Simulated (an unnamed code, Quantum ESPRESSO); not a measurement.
# HfTi in the Bh ordering: electron–phonon coupling with Quantum ESPRESSO

Wanted: phonons, linewidths and couplings of HfTi in the Bh ordering from a second program. The first relaxation steps of the session are not shown, so no cell shown is the starting entry, unless a step says so.

Program: the unnamed code and Quantum ESPRESSO 7.5. Level of theory: DFT PBEsol, scalar-relativistic, plane waves, PAW, in the first sound run; inputs show where later runs differ. Results are calculated unless marked as measured.

The structure was built from a prototype and need not be the compound's stable phase.

## 1. The cell after earlier relaxation steps

It takes space group P-6m2 (No. 187, hexagonal). The conventional cell has a = 3.055 Å, b = 3.055 Å, c = 4.774 Å, α = 90.00°, β = 90.00°, γ = 120.00°. Hf has 6 Ti at 2.97 Å and 6 Hf at 3.06 Å nearest. Ti has 6 Hf at 2.97 Å and 6 Ti at 3.06 Å nearest. Farther neighbours are not listed.

Coordinates:

```cif
data_structure
_symmetry_space_group_name_H-M 'P-6m2'
_symmetry_Int_Tables_number 187
_cell_length_a 3.0554
_cell_length_b 3.0554
_cell_length_c 4.7739
_cell_angle_alpha 90.000
_cell_angle_beta 90.000
_cell_angle_gamma 120.000
_cell_volume 38.59
loop_
_atom_site_label
_atom_site_type_symbol
_atom_site_symmetry_multiplicity
_atom_site_Wyckoff_symbol
_atom_site_fract_x
_atom_site_fract_y
_atom_site_fract_z
_atom_site_occupancy
Hf1 Hf 1 c 0.33333 0.66667 0.00000 1
Ti1 Ti 1 f 0.66667 0.33333 0.50000 1
```

## 2. Tight relaxation

Phonons are second derivatives about the minimum, so the remaining forces must be small: the thresholds are tightened. Earlier relaxation steps are not shown.

Contents of input.yaml:

```yaml
crystal:
  lattice:
    - [3.0553633962, 0.0, 0.0]
    - [-1.5276816981, 2.6460223189, 0.0]
    - [0.0, 0.0, 4.7739071791]
  atoms:
    - { symbol: Hf, position: [0.3333333333, 0.6666666667, 0.25] }
    - { symbol: Ti, position: [0.6666666667, 0.3333333333, 0.75] }
kpoints:
  mp_grid: { grid: [12, 12, 6] }
hamiltonian:
  xc: pbesol
scf:
  occupations: { method: methfessel_paxton, width: 0.2 }
output:
  forces: true
  stress: true
  eigenvalues: true
relax:
  adjacent_minimum: "off"
  f_tol: 0.001
  max_steps: 60
  cell: { stress_tol: 0.01 }
```

Command:

```console
dft run input.yaml --threads 4 --pin off --max-ram 8192MiB --backend cpu --events-out ev --progress --plain --runs-dir out
```

Numbers of over 12 decimals in the logs are rounded to 6 here.

The log of the run:

```text
[the first part of the log is left out]
  E_xc         = -395.310686
  E_vxc        = -388.558103  (∫ρ·V_xc dr)
  E_paw        = -7830.629459  (= ΣΔE_a)
  E_vpaw       = 1246.441903  (= ΣTr[D̂ρ^β])
  E_aug_tail   = 0.000119  (compensation charges beyond the density's cutoff)
  E_ewald      = -5910.139508
  E_core_change = 1.390476  (= ΣΔE_core)
  E_smearing   = 0.002962  (= −TS)
  E_closure    = 0.000000  (closes the sum)
  Σ components = -18071.814815   (vs F -18071.814815, Δ=0.00e0)
--- Forces (eV/Å), atoms counted from 1 ---
  atom   1  Hf     0.00000000    -0.00000000     0.00000000
  atom   2  Ti     0.00000000     0.00000000     0.00000000
  max |Σ_I F_I| component: 1.85e-17 eV/Å
--- Stress (GPa, compression-positive) ---
        0.000110       0.000000       0.000000
       -0.000000       0.000110       0.000000
        0.000000       0.000000      -0.005122
  P = ⅓ Tr σ = -0.0016 GPa (-0.016 kbar)
--- Band table (eV; the first three rows and the last of 76) ---
  k-point 0: bands = ["-44.1116", "-39.1903", "-15.6863", "-15.3469", "-15.3469", "-12.8316", "-12.3688", "-12.3688", "5.9167", "5.9207", "5.9418", "5.9418", "5.9642", "5.9642", "6.0372", "10.4631", "14.2153", "18.2316", "18.2316", "18.4205", "18.5974", "19.0813", "19.0813"]
  k-point 1: bands = ["-44.1114", "-39.1905", "-15.6723", "-15.3466", "-15.3466", "-12.8524", "-12.3692", "-12.3692", "5.9169", "5.9202", "5.9421", "5.9421", "5.9643", "5.9643", "6.0372", "10.6988", "14.1295", "17.9863", "18.1375", "18.1375", "18.4998", "18.8176", "18.8176"]
  k-point 2: bands = ["-44.1112", "-39.1911", "-15.6437", "-15.3460", "-15.3460", "-12.8946", "-12.3701", "-12.3701", "5.9173", "5.9189", "5.9427", "5.9427", "5.9643", "5.9643", "6.0372", "11.3197", "13.7362", "17.5096", "18.0522", "18.0522", "18.0886", "18.4776", "18.4776"]
  k-point 75: bands = ["-44.0364", "-39.1399", "-15.5962", "-15.5941", "-15.5704", "-12.9827", "-12.9544", "-12.7312", "5.9308", "5.9346", "5.9402", "5.9534", "5.9562", "5.9572", "6.0082", "15.8695", "15.9186", "16.0981", "16.2627", "17.2299", "17.3735", "19.4301", "19.5155"]
--- Relaxed structure (3 steps of the walk, 2 accepted, 1 SCFs on fresh bases) ---
  F+E_penalty+E_count = -18071.81481489 eV   max|allowed force component| = 1.388e-16 eV/Å   (the final SCF, on the basis selected at the relaxed cell)
  cell:  # Å, volume = 38.5851 Å³
    - [3.055232, 0.0, 0.0]
    - [-1.527616, 2.645908, 0.0]
    - [0.0, 0.0, 4.773108]
  atoms:
    - { symbol: Hf, position: [0.333333, 0.666667, 0.250000] }
    - { symbol: Ti, position: [0.666667, 0.333333, 0.750000] }
```

It took 7.4 s on 4 threads of Arm Neoverse V2, shared host; peak memory 0.43 GiB; 27 s of CPU time.

Little changed from the start: no atom moved by 0.005 Å and no cell edge by 0.1 %.

This step gave:

| Property | Result |
| --- | --- |
| pressure | -0.001634 GPa |
| volume per atom | 19.29 Å³ |
| metallic on mesh | yes |
| gap on the k-mesh | 0 eV |

The largest force is now zero by symmetry and the largest stress component 0.0051 GPa.

## 3. Ground state with pw.x

ph.x needs a tightly converged ground state on the same k mesh; the cell is that of the step before.

This step: DFT PBEsol, scalar-relativistic, plane waves, GBRV ultrasoft pseudopotentials (Quantum ESPRESSO 7.5).

Contents of pw.in:

```
&control
   calculation = 'scf'
   prefix = 'x'
   outdir = './tmp'
   pseudo_dir = './pseudo'
   tprnfor = .true.
   tstress = .true.
/
&system
   ibrav = 4
   celldm(1) = 5.77355086
   celldm(3) = 1.56227372
   nat = 2
   ntyp = 2
   ecutwfc = 45.0
   ecutrho = 360.0
   occupations = 'smearing'
   smearing = 'mv'
   degauss = 0.01469973
   nbnd = 22
/
&electrons
   conv_thr = 1.0d-11
   mixing_beta = 0.5
/
ATOMIC_SPECIES
 Hf    178.4900  Hf.upf
 Ti     47.8670  Ti.upf
ATOMIC_POSITIONS crystal
 Hf     0.333333333   0.666666667   0.250000000
 Ti     0.666666667   0.333333333   0.750000000
K_POINTS automatic
 8 8 4 0 0 0
```

Command:

```console
OMP_NUM_THREADS=1 mpirun -n 4 pw.x -nk 4 -in pw.in > pw.x.log
```

The log of the run:

```text
Program PWSCF v.7.5

     This program is part of the open-source Quantum ESPRESSO suite
     for quantum simulation of materials; please cite
         "P. Giannozzi et al., J. Phys.:Condens. Matter 21 395502 (2009);
         "P. Giannozzi et al., J. Phys.:Condens. Matter 29 465901 (2017);
         "P. Giannozzi et al., J. Chem. Phys. 152 154105 (2020);
     in publications or presentations arising from this work. More details at

     G-vector sticks info
     --------------------
     sticks:   dense  smooth     PW     G-vecs:    dense   smooth      PW
     Sum         823     421    121                30097    10659    1797

     Using Slab Decomposition

     bravais-lattice index     =            4
     lattice parameter (alat)  =       5.7736  a.u.
     unit-cell volume          =     260.3855 (a.u.)^3
     number of atoms/cell      =            2
     number of atomic types    =            2
     number of electrons       =        24.00
     number of Kohn-Sham states=           22
     kinetic-energy cutoff     =      45.0000  Ry
     charge density cutoff     =     360.0000  Ry
     scf convergence threshold =      1.0E-11
     mixing beta               =       0.5000
     number of iterations used =            8  plain     mixing
     Exchange-correlation= SLA  PW   PSX  PSC
                           (   1   4  10   8   0   0   0)

     celldm(1)=   5.773551  celldm(2)=   0.000000  celldm(3)=   1.562274
     celldm(4)=   0.000000  celldm(5)=   0.000000  celldm(6)=   0.000000

     crystal axes: (cart. coord. in units of alat)
               a(1) = (   1.000000   0.000000   0.000000 )
               a(2) = (  -0.500000   0.866025   0.000000 )
               a(3) = (   0.000000   0.000000   1.562274 )

     reciprocal axes: (cart. coord. in units 2 pi/alat)
               b(1) = (  1.000000  0.577350 -0.000000 )
               b(2) = (  0.000000  1.154701  0.000000 )
               b(3) = (  0.000000 -0.000000  0.640093 )

     PseudoPot. # 1 for Hf read from file:
     ./pseudo/Hf.upf
     Pseudo is Ultrasoft + core correction, Zval = 12.0
     Using radial grid of  921 points,  8 beta functions with:
                l(1) =   0
                l(2) =   0
                l(3) =   0
                l(4) =   1
                l(5) =   1
                l(6) =   2
                l(7) =   2
                l(8) =   3
     Q(r) pseudized with  6 coefficients,  rinner =    1.200   1.200   1.200
                                                       1.200   1.200   1.200
                                                       1.200

     PseudoPot. # 2 for Ti read from file:
     ./pseudo/Ti.upf
     Pseudo is Ultrasoft + core correction, Zval = 12.0
     Using radial grid of  851 points,  6 beta functions with:
                l(1) =   0
                l(2) =   0
                l(3) =   1
                l(4) =   1
                l(5) =   2
                l(6) =   2
     Q(r) pseudized with  6 coefficients,  rinner =    1.000   1.000   1.000
                                                       1.000   1.000

     atomic species   valence    mass     pseudopotential
     Hf               12.00   178.49000     Hf( 1.00)
     Ti               12.00    47.86700     Ti( 1.00)

     12 Sym. Ops. (no inversion) found ( 6 have fractional translation)

   Cartesian axes

     site n.     atom                  positions (alat units)
         1        Hf     tau(   1) = (  -0.0000000   0.5773503   0.3905684  )
         2        Ti     tau(   2) = (   0.5000000   0.2886751   1.1717053  )

     number of k points=    30  Marzari-Vanderbilt smearing, width (Ry)=  0.0147
                       cart. coord. in units 2pi/alat
        k(    1) = (   0.0000000   0.0000000   0.0000000), wk =   0.0078125
        k(    2) = (   0.0000000   0.0000000   0.1600232), wk =   0.0156250
        k(    3) = (   0.0000000   0.0000000  -0.3200463), wk =   0.0078125
        k(    4) = (   0.0000000   0.1443376   0.0000000), wk =   0.0468750
        k(    5) = (   0.0000000   0.1443376   0.1600232), wk =   0.0937500
        k(    6) = (   0.0000000   0.1443376  -0.3200463), wk =   0.0468750
        k(    7) = (   0.0000000   0.2886751   0.0000000), wk =   0.0468750
        k(    8) = (   0.0000000   0.2886751   0.1600232), wk =   0.0937500
        k(    9) = (   0.0000000   0.2886751  -0.3200463), wk =   0.0468750
        k(   10) = (   0.0000000   0.4330127   0.0000000), wk =   0.0468750
        k(   11) = (   0.0000000   0.4330127   0.1600232), wk =   0.0937500
        k(   12) = (   0.0000000   0.4330127  -0.3200463), wk =   0.0468750
        k(   13) = (   0.0000000  -0.5773503   0.0000000), wk =   0.0234375
        k(   14) = (   0.0000000  -0.5773503   0.1600232), wk =   0.0468750
        k(   15) = (   0.0000000  -0.5773503  -0.3200463), wk =   0.0234375
        k(   16) = (   0.1250000   0.2165064   0.0000000), wk =   0.0468750
[...]
k(   23) = (   0.1250000   0.5051815   0.1600232), wk =   0.1875000
        k(   24) = (   0.1250000   0.5051815  -0.3200463), wk =   0.0937500
        k(   25) = (   0.2500000   0.4330127   0.0000000), wk =   0.0468750
        k(   26) = (   0.2500000   0.4330127   0.1600232), wk =   0.0937500
        k(   27) = (   0.2500000   0.4330127  -0.3200463), wk =   0.0468750
        k(   28) = (   0.2500000   0.5773503   0.0000000), wk =   0.0468750
        k(   29) = (   0.2500000   0.5773503   0.1600232), wk =   0.0937500
        k(   30) = (   0.2500000   0.5773503  -0.3200463), wk =   0.0468750

     Dense  grid:    30097 G-vectors     FFT dimensions: (  36,  36,  60)

     Smooth grid:    10659 G-vectors     FFT dimensions: (  25,  25,  40)

     Check: negative core charge=   -0.000007

     Initial potential from superposition of free atoms

     starting charge      21.0000, renormalised to      24.0000

     negative rho (up, down):  1.216E-01 0.000E+00
     Starting wfcs are   23 randomized atomic wfcs

     Self-consistent Calculation

     iteration #  1     ecut=    45.00 Ry     beta= 0.50
     Davidson diagonalization with overlap
     ethr =  1.00E-02,  avg # of iterations =  4.5

     negative rho (up, down):  1.117E-01 0.000E+00

     total energy              =    -276.95925381 Ry
     estimated scf accuracy    <       3.52878046 Ry

     iteration #  2     ecut=    45.00 Ry     beta= 0.50
     Davidson diagonalization with overlap
     ethr =  1.00E-02,  avg # of iterations =  2.9

     negative rho (up, down):  1.104E-01 0.000E+00

     total energy              =    -276.32695716 Ry
[...]
iteration # 10     ecut=    45.00 Ry     beta= 0.50
     Davidson diagonalization with overlap
     ethr =  2.50E-10,  avg # of iterations =  2.8

     negative rho (up, down):  1.112E-01 0.000E+00

     total energy              =    -277.67343094 Ry
     estimated scf accuracy    <       0.00000002 Ry

     iteration # 11     ecut=    45.00 Ry     beta= 0.50
     Davidson diagonalization with overlap
     ethr =  7.55E-11,  avg # of iterations =  2.0

     negative rho (up, down):  1.112E-01 0.000E+00

     total energy              =    -277.67343094 Ry
     estimated scf accuracy    <       0.00000001 Ry

     iteration # 12     ecut=    45.00 Ry     beta= 0.50
     Davidson diagonalization with overlap
     ethr =  5.86E-11,  avg # of iterations =  1.0

     negative rho (up, down):  1.112E-01 0.000E+00

     total energy              =    -277.67343094 Ry
     estimated scf accuracy    <          5.8E-10 Ry

     iteration # 13     ecut=    45.00 Ry     beta= 0.50
     Davidson diagonalization with overlap
     ethr =  2.43E-12,  avg # of iterations =  1.6

     negative rho (up, down):  1.112E-01 0.000E+00

     End of self-consistent calculation

          k = 0.0000 0.0000 0.0000 (  1339 PWs)   bands (ev):

   -47.0148 -42.1499 -18.6362 -18.3063 -18.3063 -15.7422 -15.2783 -15.2783
     7.4899  11.2544  15.2715  15.2715  15.4452  15.6478  16.1247  16.1247
    16.3659  16.3659  19.5878  19.5878  23.9027  26.7126

          k = 0.0000 0.0000 0.1600 (  1339 PWs)   bands (ev):

   -47.0145 -42.1505 -18.6083 -18.3057 -18.3057 -15.7838 -15.2792 -15.2792
     8.0023  11.0174  14.7226  15.1228  15.1228  15.3719  15.6919  15.6919
    17.0484  17.0484  19.6472  19.6472  25.3054  26.4143

          k = 0.0000 0.0000-0.3200 (  1304 PWs)   bands (ev):

   -47.0143 -42.1511 -18.5796 -18.3051 -18.3051 -15.8258 -15.2799 -15.2799
     8.8541  10.3235  14.5555  14.7722  15.1234  15.1234  15.3276  15.3276
    17.6110  17.6110  19.5930  19.5930  26.2232  26.3978

          k = 0.0000 0.1443 0.0000 (  1337 PWs)   bands (ev):

   -47.0050 -42.1434 -18.6214 -18.3546 -18.3178 -15.7330 -15.4144 -15.3085
     7.9791  11.6487  14.7014  14.7080  15.5566  15.6953  15.9172  16.0262
    16.3233  16.8414  19.6468  20.4303  23.8062  27.7789

          k = 0.0000 0.1443 0.1600 (  1325 PWs)   bands (ev):

   -47.0048 -42.1439 -18.5987 -18.3555 -18.3171 -15.7672 -15.4128 -15.3095
     8.4786  11.4060  14.1061  14.7525  15.2269  15.3520  15.8078  15.8494
    17.0256  17.2510  19.5797  19.8637  25.4296  27.3662

          k = 0.0000 0.1443-0.3200 (  1308 PWs)   bands (ev):

   -47.0046 -42.1444 -18.5750 -18.3568 -18.3164 -15.8010 -15.4116 -15.3107
     9.3570  10.6071  14.2640  14.3382  15.0424  15.3591  15.3982  15.5556
    17.6079  17.8186  19.3497  19.4397  26.6966  27.6343

          k = 0.0000 0.2887 0.0000 (  1329 PWs)   bands (ev):

   -46.9814 -42.1276 -18.5858 -18.4704 -18.3457 -15.7312 -15.7101 -15.3804
     9.2452  12.3786  13.5343  13.9611  15.2812  15.4750  15.6931  16.2839
    17.0213  18.2306  19.7383  22.0608  23.3587  26.3889

          k = 0.0000 0.2887 0.1600 (  1320 PWs)   bands (ev):

   -46.9812 -42.1279 -18.5764 -18.4737 -18.3446 -15.7406 -15.7104 -15.3822
     9.6584  12.1647  13.2645  14.1092  14.9228  15.5785  15.6234  16.2645
    17.4482  18.2615  19.4734  20.3913  24.8053  27.3803

          k = 0.0000 0.2887-0.3200 (  1320 PWs)   bands (ev):

[...]
18.2014  18.7688  18.7992  19.0743  26.6225  27.4158

          k = 0.0000 0.4330 0.0000 (  1328 PWs)   bands (ev):

[...]
18.2689  19.7822  20.2552  22.4775  23.4506  24.5072

          k = 0.0000 0.4330 0.1600 (  1325 PWs)   bands (ev):

[...]
18.2821  18.8711  20.4866  20.7804  23.5008  26.2304

          k = 0.0000 0.4330-0.3200 (  1328 PWs)   bands (ev):

[...]
18.2182  18.6944  19.1564  20.5271  24.7371  25.6259

          k = 0.0000-0.5774 0.0000 (  1336 PWs)   bands (ev):

[...]
19.0286  19.7908  21.6893  22.3380  23.8911  23.9185

          k = 0.0000-0.5774 0.1600 (  1336 PWs)   bands (ev):

[...]
18.7151  18.7437  21.0024  21.6994  23.5987  24.4648

          k = 0.0000-0.5774-0.3200 (  1336 PWs)   bands (ev):

[...]
17.8149  18.5147  19.8560  21.7047  23.7820  24.4949

          k = 0.1250 0.2165 0.0000 (  1326 PWs)   bands (ev):

[...]
16.6086  17.9017  19.5875  21.7234  23.5596  27.5727

          k = 0.1250 0.2165 0.1600 (  1323 PWs)   bands (ev):

[...]
k = 0.1250 0.2165-0.3200 (  1308 PWs)   bands (ev):

[...]
k = 0.1250 0.3608 0.0000 (  1318 PWs)   bands (ev):

[...]
k = 0.1250 0.3608 0.1600 (  1327 PWs)   bands (ev):

[...]
k = 0.1250 0.3608-0.3200 (  1338 PWs)   bands (ev):

[...]
k = 0.1250 0.5052 0.0000 (  1329 PWs)   bands (ev):

[...]
k = 0.1250 0.5052 0.1600 (  1330 PWs)   bands (ev):

[...]
k = 0.1250 0.5052-0.3200 (  1332 PWs)   bands (ev):

[...]
k = 0.2500 0.4330 0.0000 (  1324 PWs)   bands (ev):

[...]
k = 0.2500 0.4330 0.1600 (  1336 PWs)   bands (ev):

[...]
17.9095  18.6107  21.4071  21.7057  23.4847  24.4892

          k = 0.2500 0.4330-0.3200 (  1330 PWs)   bands (ev):

   -46.9477 -42.1053 -18.5827 -18.5504 -18.4485 -15.9733 -15.6610 -15.6547
    12.0299  12.2176  13.7100  13.8821  14.2166  14.5314  16.0820  16.5216
    18.1815  19.2828  19.4607  22.3181  24.2783  24.9316

          k = 0.2500 0.5774 0.0000 (  1328 PWs)   bands (ev):

   -46.9408 -42.1006 -18.5736 -18.5253 -18.4869 -15.9976 -15.7617 -15.6694
    12.4665  12.4690  12.8697  13.2569  14.6923  14.9390  16.2048  18.0122
    18.3229  18.9060  20.9575  21.5170  22.0743  26.1371

          k = 0.2500 0.5774 0.1600 (  1333 PWs)   bands (ev):

   -46.9408 -42.1005 -18.5792 -18.5361 -18.4883 -15.9889 -15.7594 -15.6567
    12.2698  12.7999  13.1719  13.2500  14.5488  14.6955  16.2096  17.6411
    18.0299  18.7881  21.1338  22.0506  22.9725  23.9434

          k = 0.2500 0.5774-0.3200 (  1330 PWs)   bands (ev):

   -46.9408 -42.1005 -18.5851 -18.5471 -18.4891 -15.9810 -15.7561 -15.6442
    12.3616  12.5899  13.5394  13.7503  14.2336  14.3669  16.4880  16.6167
    17.9006  19.5463  20.2147  22.8312  23.6071  23.8004

     the Fermi energy is    14.5152 ev

!    total energy              =    -277.67343094 Ry
     estimated scf accuracy    <          3.2E-12 Ry
     smearing contrib. (-TS)   =      -0.00009517 Ry
     internal energy E=F+TS    =    -277.67333577 Ry

     The total energy is F=E-TS. E is the sum of the following terms:
     one-electron contribution =     -58.38644579 Ry
     hartree contribution      =      37.97109331 Ry
     xc contribution           =     -93.18741375 Ry
     ewald contribution        =    -164.07056954 Ry

     convergence has been achieved in  13 iterations

     negative rho (up, down):  1.112E-01 0.000E+00

     Forces acting on atoms (cartesian axes, Ry/au):

     atom    1 type  1   force =     0.00000000    0.00000000    0.00000000
     atom    2 type  2   force =     0.00000000    0.00000000    0.00000000

     Total force =     0.000000     Total SCF correction =     0.000000

     Computing stress (Cartesian axis) and pressure

     negative rho (up, down):  1.112E-01 0.000E+00
          total   stress  (Ry/bohr**3)                   (kbar)     P=       -1.32
   0.00000093   0.00000000  -0.00000000            0.14        0.00       -0.00
   0.00000000   0.00000093   0.00000000            0.00        0.14        0.00
   0.00000000   0.00000000  -0.00002883            0.00        0.00       -4.24

     Writing all to output data dir ./tmp/x.save/ :
     XML data file, charge density, pseudopotentials, collected wavefunctions

   JOB DONE.
```

Numbers from this step:

- pressure: -0.132 GPa

With these potentials, mesh and smearing the cell is at -0.13 GPa.

(Part 1 of 5 ends here.)

[Logs are printed without paths, hosts, clocks, repeated set-up lines and the standing remarks that a program may print on its own settings, such as how far it seeks lower states.]

[Hosts, paths, dates, database ids (printed as entryN), source tags and the programs' standing remarks are cut or masked in the printed files.]
